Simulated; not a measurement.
# Ti2CF2 MXene bilayer (AA) in a perpendicular field, part 2 of 4

What dipole does a perpendicular field induce in the Ti2CF2 MXene bilayer (AA)? A positive field points along +c.

Plane-wave DFT, PBE-D3(BJ), built-in PAW.

So far. Step 2 (Relaxation): The lattice constant a goes from 3.100 to 3.031 Å.

### 3. Atoms held, field 0

A sawtooth potential applies the field, turning back in the middle of the vacuum. With the dipole correction the typed value is the field outside the slab. The induced dipole is small, so the SCF threshold is tight.

The cell differs from the one that the last finished run ended in (c 53.551 → 29.835 Å).

input.yaml

```yaml
crystal:
  lattice:
    - [3.0313353672, 0.0, 0.0]
    - [-1.5156676836, 2.6252134354, 0.0]
    - [0.0, 0.0, 29.8354472165]
  atoms:
    - { symbol: F, position: [0.3333333333, 0.6666666667, 0.3016546035] }
    - { symbol: Ti, position: [0.6666666667, 0.3333333333, 0.343726687] }
    - { symbol: C, position: [0.0, 0.0, 0.3818683052] }
    - { symbol: Ti, position: [0.3333333333, 0.6666666667, 0.4200171948] }
    - { symbol: F, position: [0.6666666667, 0.3333333333, 0.4616931144] }
    - { symbol: F, position: [0.3333333333, 0.6666666667, 0.5383068856] }
    - { symbol: Ti, position: [0.6666666667, 0.3333333333, 0.5799828052] }
    - { symbol: C, position: [0.0, 0.0, 0.6181316948] }
    - { symbol: Ti, position: [0.3333333333, 0.6666666667, 0.656273313] }
    - { symbol: F, position: [0.6666666667, 0.3333333333, 0.6983453965] }
kpoints:
  mp_grid: { grid: [18, 18, 1] }
  band_path:
    path: [[0, 0, 0], [0.5, 0, 0], [0.33333333, 0.33333333, 0], [0, 0, 0]]
    npoints: 16
hamiltonian:
  xc: pbe
  dispersion: d3bj
scf:
  occupations: { method: fermi_dirac, width: 0.05 }
  convergence: { dr2_threshold: 1.0e-10 }
efield:
  axis: 3
  dipole_correction: true
  ramp_position: 0.97
  ramp_width: 0.06
  amplitude: 0
output:
  dos: { projected: true, e_range: [-6, 5] }
  bader: true
  write_potential: true
  write_density: true
  volumetric_format: npy
  elf: true
```

Command:

```console
> dft run input.yaml --threads 4 --pin off --max-ram 12288MiB --backend cpu --events-out ev --progress --plain --runs-dir out
```

Numbers of over 12 decimals in the logs are rounded to 6 here.

What it wrote:

```text
[...]
Crystal: 10 atoms, lattice volume = 237.428 Å³
Basis set: ecut = 420 eV, 4575 PW (Γ)
Bands: 52, of which v1, the nominal top of the filled ones, is band 42 counted from 1 (41 counted from 0)
Symmetry: 6 space group operations
k-points: 37 of 324 (time reversal used)
[...]
SCF iter   1: F=—  HF=-13747.369059 eV  |F-HF|=—  |Δ(HF+E_count)|=         —  Δρ=3.00e-3  dr2=4.13e-2  ethr=1.77e-3  p=0.000 e·Å  D=5.20e-15 V/Å  ΔV_dip=-0.00 eV  dr2_dipole=7.62e-8  V_vac-E_F(+/−)=4.97/4.97 eV  ⟨swp⟩=6.6  Hψ=8110  notcnv=0
efield: sawtooth ramp at fractional position 0.9700 (set: `efield.ramp_position`, or a place that a band, a saddle search or an elastic batch's reference lends), width 0.0600; the density the first Hamiltonian is built on has a dipole p = 0.000 e·Å; the dipole correction subtracts the counter field D = 5.20e-15 V/Å, which shifts the + side's vacuum level by -0.00 eV against the − side's; the planar-averaged density in the ramp window peaks in size at 3.0e-5 e/Å³
[...]
SCF iter   2: F=—  HF=-13747.367691 eV  |F-HF|=—  |Δ(HF+E_count)|=   1.37e-3  Δρ=1.98e-3  dr2=1.08e-2  ethr=4.91e-5  p=-0.000 e·Å  D=-1.25e-5 V/Å  ΔV_dip=0.00 eV  dr2_dipole=7.10e-8  V_vac-E_F(+/−)=4.70/4.70 eV  ⟨swp⟩=3.3  Hψ=4850  notcnv=0  defer=77
[...]
SCF iter  10: F=-13747.364863 eV  HF=-13747.364863 eV  |F-HF|=6.55e-11  |Δ(HF+E_count)|=  3.35e-10  Δρ=6.05e-8  dr2=5.28e-12  ethr=1.00e-12  p=0.000 e·Å  D=2.49e-9 V/Å  ΔV_dip=-0.00 eV  dr2_dipole=1.31e-15  V_vac-E_F(+/−)=4.79/4.79 eV  ⟨swp⟩=7.9  Hψ=5737  notcnv=0
SCF 1 converged in 10 iterations: F = -13747.364863 eV  dr2 = 5.28e-12
[...]
NSCF: frozen V_eff on 49 k-points
efield: sawtooth ramp at fractional position 0.9700 (kept from the solve that this one continues, or follows in the run), width 0.0600; the density the first Hamiltonian is built on has a dipole p = 0.000 e·Å; the dipole correction subtracts the counter field D = 2.49e-9 V/Å, which shifts the + side's vacuum level by -0.00 eV against the − side's; the planar-averaged density in the ramp window peaks in size at 2.6e-7 e/Å³
[...]
SCF converged after 10 iterations
Free energy (F): -13747.364863 eV
[...]
Internal energy: -13747.336311 eV  (E = F + TS)
E sigma→0 (E₀):  -13747.350587 eV
Entropy (-TS):   -0.028552 eV (-2.855 meV/atom)
Fermi energy:    2.980164 eV
Dipole field:    D = -0.000000 V/Å  (p = -0.000000 e·Å, saw-weighted, corrected)
Work function:   Φ+ = 4.7924 eV   Φ− = 4.7924 eV
Levels:          The Fermi level and band energies are counted from a zero that moves with the ramp; work functions are not
[...]
--- Band table (eV; the first three rows and the last of 37) ---
  k-point 0: bands = [... 38 lower, 0.3258, 0.3258, 2.9395, 2.9395, 2.9440, 2.9440, 3.1705, 3.1969, ... 6 higher]
  k-point 1: bands = [... 38 lower, 0.2910, 0.3007, 2.8843, 2.8878, 2.9956, 3.0006, 3.2057, 3.2276, ... 6 higher]
  k-point 2: bands = [... 38 lower, 0.2273, 0.2370, 2.7000, 2.7018, 3.1549, 3.1608, 3.3347, 3.3452, ... 6 higher]
  k-point 36: bands = [... 38 lower, -0.5152, -0.5136, 3.3956, 3.4035, 3.9795, 3.9795, 4.0275, 4.0275, ... 6 higher]
--- Bader charges: 10 sites ---
  site symbol  charge [e]  shift [e]
     0      F     -0.7601     0.0002
     1     Ti      1.7212     0.0001
     2      C     -1.9210     0.0005
     3     Ti      1.7213     0.0001
     4      F     -0.7614     0.0002
     5      F     -0.7614     0.0002
     6     Ti      1.7213     0.0001
     7      C     -1.9210     0.0005
     8     Ti      1.7212     0.0001
     9      F     -0.7601     0.0002
  estimated error of the sums over rays = 6.8e-4 e
```

Elapsed: 28 s, on 4 threads of AMD EPYC 9R14 (Zen 4), shared host; peak memory 0.97 GiB.

This step gave:

```yaml
energy_at_zero_smearing: -13747.3506 eV
work_function_upper_face: 4.792 eV
dipole_along_the_normal: -5.54e-8 e·Å
```

Running mean over a fixed 2.5 Å (it still follows the layers) of the planar mean; the ramp of the sawtooth is left out. The electron's electrostatic potential energy less the Fermi level by z:

z (Å), electron's electrostatic potential energy less the Fermi level (eV) and a bar from the least value:
```
      3.5        4.8 ##############################
      4.0        4.8 ##############################
      4.5        4.8 ##############################
      5.0        4.8 ##############################
      5.5        4.8 ##############################
      6.0        4.8 ##############################
      6.5        4.8 ##############################
      7.0        4.7 ##############################
      7.5        3.7 ############################
      8.0        1.6 ########################
      8.5       -0.9 ###################
      9.0       -4.1 #############
      9.5       -7.3 #######
     10.0       -9.3 ###
     10.5      -10.1 #
     11.0      -10.6 
     11.5      -10.8 
     12.0      -10.4 #
     12.5       -9.9 ##
     13.0       -8.7 ####
     13.5       -6.1 #########
     14.0       -2.8 ###############
     14.5       -0.7 ###################
     15.0       -0.4 ####################
     15.5       -1.1 ###################
     16.0       -3.9 #############
     16.5       -7.1 #######
     17.0       -9.2 ###
     17.5      -10.1 #
     18.0      -10.6 
     18.5      -10.8 
     19.0      -10.4 #
     19.5      -10.0 ##
     20.0       -8.8 ####
     20.5       -6.3 #########
     21.0       -3.0 ###############
     21.5        0.0 #####################
     22.0        2.4 #########################
     22.5        4.2 #############################
     23.0        4.7 ##############################
     23.5        4.8 ##############################
     24.0        4.8 ##############################
     24.5        4.8 ##############################
     25.0        4.8 ##############################
     25.5        4.8 ##############################
     26.0        4.8 ##############################
     26.5        4.8 ##############################
```

The density of states has structure finer than the step of the table below, so its rows give means over 0.2 eV, whole bins alone (the curve runs from -6 to 1.33 eV). Peaks (eV: height): -4.57: 9.58, -3.74: 8.39, -3.66: 19.5, -3.52: 20.1, -2.99: 7.40, -0.32: 4.72, 0.07: 5.48.

Table of density of states by energy, zero at the Fermi level; means over each step:

```
energy (eV)  density of states (states/eV a cell)
       -5.0                                     0
       -4.8                                  1.72
       -4.6                                  7.46
       -4.4                                  3.44
       -4.2                                  3.01
       -4.0                                  3.16
       -3.8                                  5.54
       -3.6                                  14.3
       -3.4                                  6.35
       -3.2                                  3.87
       -3.0                                  5.74
       -2.8                                  2.62
       -2.6                                 0.291
       -2.4                                     0
       -2.2                                     0
       -2.0                                     0
       -1.8                                 0.380
       -1.6                                  1.49
       -1.4                                  1.63
       -1.2                                  1.85
       -1.0                                  2.03
       -0.8                                  2.27
       -0.6                                  2.61
       -0.4                                  3.56
       -0.2                                  2.38
        0.0                                  3.57
        0.2                                  3.68
        0.4                                  3.18
        0.6                                  3.01
        0.8                                  3.38
        1.0                                  3.26
        1.2                                  3.31
```

Projected DOS per atom over height of the atomic layer and energy from the Fermi level. Layers: F Ti C Ti F F Ti C Ti F from below.

Ten even steps from '0' (0.00 states/eV) to '9' (2.92 states/eV), each cell a mean:
```
0202002020
0202002020
0202002020
0303003030
0202002020
0202002020
0101001010
0101001010
0101001010
0000000000
0000000000
0000000000
0121001210
0131001310
0393003930
0242002420
0121001210
0141001410
0010000100
0000000000
0000000000
0000000000
```
Columns: height of the atomic layer (Å) from 9 to 20.8 (not evenly spaced); rows upwards: energy from the Fermi level (eV) from -5.96 to 1.33.

The electronic bands at the labelled points (eV, zero at the Fermi level):

```
  point  band 39  band 40  band 41  band 42  band 43  band 44  band 45  band 46
      Γ    -2.65    -2.65    -0.04    -0.04    -0.04    -0.04     0.19     0.22
halfway    -2.92    -2.92    -1.03    -1.00     0.88     0.88     0.92     0.94
      M    -2.97    -2.97    -1.82    -1.77     1.58     1.59     1.95     1.95
halfway    -3.50    -3.48    -0.77    -0.73     1.35     1.35     1.58     1.60
      K    -3.50    -3.49     0.42     0.42     1.00     1.00     1.05     1.05
halfway    -3.35    -3.35    -0.29    -0.27    -0.12    -0.10     1.47     1.49
      Γ    -2.65    -2.65    -0.04    -0.04    -0.04    -0.04     0.19     0.22
```

ELF in the ca plane at fractional y = 0.333, with atoms of Ti and F within 0.2 Å of it. It is the smooth field of the valence electrons, not physical close to the nuclei.

Ten even steps from '0' (0.00) to '9' (0.81), each cell a mean:
```
45424531138983001103542353102798631000000000
75641321289997100027565123116989952000000000
60461221387698200037136222127869962000000000
76641321279997100027665133116999852000000000
34324531137873002212432453112688520000000000
11368632211210025641125873221122100000000000
12588632210000036752147873231000000000000000
01257632101320025531125773210133100000000000
```
Columns run along c (16.0 Å, from fractional 0.33 to 0.87 of the cell), rows up along a (3.0 Å). Atoms in or near the plane, at fractional coordinates: Ti at (0.34, 0.67), F at (0.46, 0.67), Ti at (0.58, 0.67), F at (0.70, 0.67).

Valence density in the ca plane at fractional y = 0.333, with atoms of Ti and F within 0.2 Å of it. It is the smooth field of the valence electrons, not physical close to the nuclei.

Ten steps, logarithmic in the rise over the least value, from '0' (0 e/Å³) to '9' (12 e/Å³), each cell a mean:
```
00000000000000001124554322222454200011356533
00000000000000000137886322124787410002589852
00000000000000000148997321124899520002699852
00000000000000000136886322123687410002588742
00000000000000001123553332222343200112245433
00000000000000012322223333332211000122222233
00000000000000012332223343443110000233222234
00000000000000012222223333332221000122222333
```
Columns run along c (16.0 Å, from fractional 0.09 to 0.63 of the cell), rows up along a (3.0 Å). Atoms in or near the plane, at fractional coordinates: Ti at (0.34, 0.67), F at (0.46, 0.67), Ti at (0.58, 0.67).

Electrostatic potential energy in the ca plane at fractional y = 0.333, with atoms of Ti and F within 0.2 Å of it. With pseudopotentials it is smooth inside the atoms' cores, unlike the true potential.

Ten even steps from '0' (-36 eV) to '9' (8 eV), each cell a mean:
```
42368888787799999874335788878768999999999999
00037888861039999851002688887201899999999999
00026898840018999840001589886000799999999999
10037888871049999861002688887302899999999999
43468887788899999875346888778879999999999999
87888875678999999988778887657899999999999999
88888765568999999988888876556889999999999999
77788876678999999987778887667899999999999999
```
Columns run along c (16.0 Å, from fractional 0.33 to 0.87 of the cell; values clipped at the 3rd and 97th percentile), rows up along a (3.0 Å). Atoms in or near the plane, at fractional coordinates: Ti at (0.34, 0.67), F at (0.46, 0.67), Ti at (0.58, 0.67), F at (0.70, 0.67).

The work function of the upper face is 4.79 eV.

### 4. Single point, field 0.1 V/Å

input.yaml: that of step 3 with these lines changed.

```diff
@@ -32,6 +32,4 @@
   ramp_width: 0.06
-  amplitude: 0
+  amplitude: 0.1
 output:
-  dos: { projected: true, e_range: [-6, 5] }
-  bader: true
   write_potential: true
@@ -39,2 +37 @@
   volumetric_format: npy
-  elf: true
```

What it wrote:

```text
[...]
Crystal: 10 atoms, lattice volume = 237.428 Å³
Basis set: ecut = 420 eV, 4575 PW (Γ)
Bands: 52, of which v1, the nominal top of the filled ones, is band 42 counted from 1 (41 counted from 0)
Symmetry: 6 space group operations
k-points: 37 of 324 (time reversal used)
[...]
k-point 0: bands = [... 38 lower, 0.3266, 0.3266, 2.9389, 2.9389, 2.9444, 2.9444, 3.1700, 3.1971, ... 6 higher]
  k-point 1: bands = [... 38 lower, 0.2900, 0.3015, 2.8834, 2.8886, 2.9950, 3.0011, 3.2052, 3.2279, ... 6 higher]
  k-point 2: bands = [... 38 lower, 0.2265, 0.2376, 2.6984, 2.7033, 3.1543, 3.1612, 3.3337, 3.3460, ... 6 higher]
  k-point 36: bands = [... 38 lower, -0.5168, -0.5122, 3.3942, 3.4046, 3.9787, 3.9799, 4.0271, 4.0280, ... 6 higher]
[key lines of the parts left out:]
SCF converged after 13 iterations
Free energy (F): -13747.367518 eV
Fermi energy:    2.980052 eV
Dipole field:    D = 0.040476 V/Å  (p = 0.053109 e·Å, saw-weighted, corrected)
```

Wall time 15 s (4 threads); peak memory 0.93 GiB.

The dipole is 0.0531 e·Å.

### 5. Atoms held, field -0.1 V/Å

input.yaml: that of step 4 with these lines changed.

```diff
@@ -32,3 +32,3 @@
   ramp_width: 0.06
-  amplitude: 0.1
+  amplitude: -0.1
 output:
```

What it wrote:

```text
[...]
Crystal: 10 atoms, lattice volume = 237.428 Å³
Basis set: ecut = 420 eV, 4575 PW (Γ)
Bands: 52, of which v1, the nominal top of the filled ones, is band 42 counted from 1 (41 counted from 0)
Symmetry: 6 space group operations
k-points: 37 of 324 (time reversal used)
[...]
k-point 0: bands = [... 38 lower, 0.3266, 0.3266, 2.9389, 2.9389, 2.9444, 2.9444, 3.1700, 3.1971, ... 6 higher]
  k-point 1: bands = [... 38 lower, 0.2900, 0.3015, 2.8834, 2.8886, 2.9950, 3.0011, 3.2052, 3.2279, ... 6 higher]
  k-point 2: bands = [... 38 lower, 0.2265, 0.2376, 2.6984, 2.7033, 3.1543, 3.1612, 3.3337, 3.3460, ... 6 higher]
  k-point 36: bands = [... 38 lower, -0.5168, -0.5122, 3.3942, 3.4046, 3.9787, 3.9799, 4.0271, 4.0280, ... 6 higher]
[key lines of the parts left out:]
SCF converged after 13 iterations
Free energy (F): -13747.367518 eV
Fermi energy:    2.980053 eV
Dipole field:    D = -0.040477 V/Å  (p = -0.053110 e·Å, saw-weighted, corrected)
```

Wall time 15 s (4 threads); peak memory 0.92 GiB.

The dipole is -0.0531 e·Å.

### 6. Single point, field 0.5 V/Å

input.yaml: that of step 5 with these lines changed.

```diff
@@ -32,3 +32,3 @@
   ramp_width: 0.06
-  amplitude: -0.1
+  amplitude: 0.5
 output:
```

What it wrote:

```text
[...]
Crystal: 10 atoms, lattice volume = 237.428 Å³
Basis set: ecut = 420 eV, 4575 PW (Γ)
Bands: 52, of which v1, the nominal top of the filled ones, is band 42 counted from 1 (41 counted from 0)
Symmetry: 6 space group operations
k-points: 37 of 324 (time reversal used)
[...]
k-point 0: bands = [... 38 lower, 0.3351, 0.3351, 2.9303, 2.9303, 2.9479, 2.9479, 3.1606, 3.2015, ... 6 higher]
  k-point 1: bands = [... 38 lower, 0.2775, 0.3093, 2.8737, 2.8931, 2.9864, 3.0045, 3.1949, 3.2330, ... 6 higher]
  k-point 2: bands = [... 38 lower, 0.2154, 0.2439, 2.6869, 2.7096, 3.1458, 3.1646, 3.3205, 3.3540, ... 6 higher]
  k-point 36: bands = [... 38 lower, -0.5278, -0.5064, 3.3794, 3.4140, 3.9712, 3.9767, 4.0254, 4.0295, ... 6 higher]
[key lines of the parts left out:]
SCF converged after 15 iterations
Free energy (F): -13747.431250 eV
Fermi energy:    2.977424 eV
Dipole field:    D = 0.202401 V/Å  (p = 0.265572 e·Å, saw-weighted, corrected)
```

Wall time 17 s (4 threads); peak memory 0.92 GiB.

The dipole is 0.266 e·Å.

### 7. Single point, field -0.3 V/Å

input.yaml: that of step 6 with these lines changed.

```diff
@@ -32,4 +32,6 @@
   ramp_width: 0.06
-  amplitude: 0.5
+  amplitude: -0.3
 output:
+  dos: { projected: true, e_range: [-6, 5] }
+  bader: true
   write_potential: true
@@ -37 +39,2 @@
   volumetric_format: npy
+  elf: true
```

What it wrote:

```text
[...]
Crystal: 10 atoms, lattice volume = 237.428 Å³
Basis set: ecut = 420 eV, 4575 PW (Γ)
Bands: 52, of which v1, the nominal top of the filled ones, is band 42 counted from 1 (41 counted from 0)
Symmetry: 6 space group operations
k-points: 37 of 324 (time reversal used)
[...]
--- Bader charges: 10 sites ---
  site symbol  charge [e]  shift [e]
     0      F     -0.7539     0.0002
     1     Ti      1.7278     0.0001
     2      C     -1.9208     0.0005
     3     Ti      1.7214     0.0001
     4      F     -0.7615     0.0002
     5      F     -0.7613     0.0002
     6     Ti      1.7213     0.0001
     7      C     -1.9213     0.0005
     8     Ti      1.7145     0.0001
     9      F     -0.7663     0.0002
  estimated error of the sums over rays = 6.9e-4 e
[key lines of the parts left out:]
SCF converged after 13 iterations
Free energy (F): -13747.388761 eV
Fermi energy:    2.979183 eV
Dipole field:    D = -0.121431 V/Å  (p = -0.159331 e·Å, saw-weighted, corrected)
```

The job ended after 30 s (4 threads; peak memory 0.95 GiB; 2 min of CPU time).

The dipole is -0.159 e·Å.

(Part 2 of 4 ends here.)

[Logs are printed without paths, hosts, clocks, repeated set-up lines and the standing remarks that a program may print on its own settings, such as how far it seeks lower states.]

[Hosts, paths, dates, database ids (printed as entryN), source tags and the programs' standing remarks are cut or masked in the printed files.]

[Maps of the electrostatic potential energy from the program leave out the sawtooth potential of an applied field or a dipole correction, so their vacuum need not be flat; planar profiles and work functions include it.]

[The density of states shown here was stored with 400 of the rows of the run's finer table, so its peaks can read low, often by over a quarter, or be missed, and its means over a window can be off by a tenth or more.]
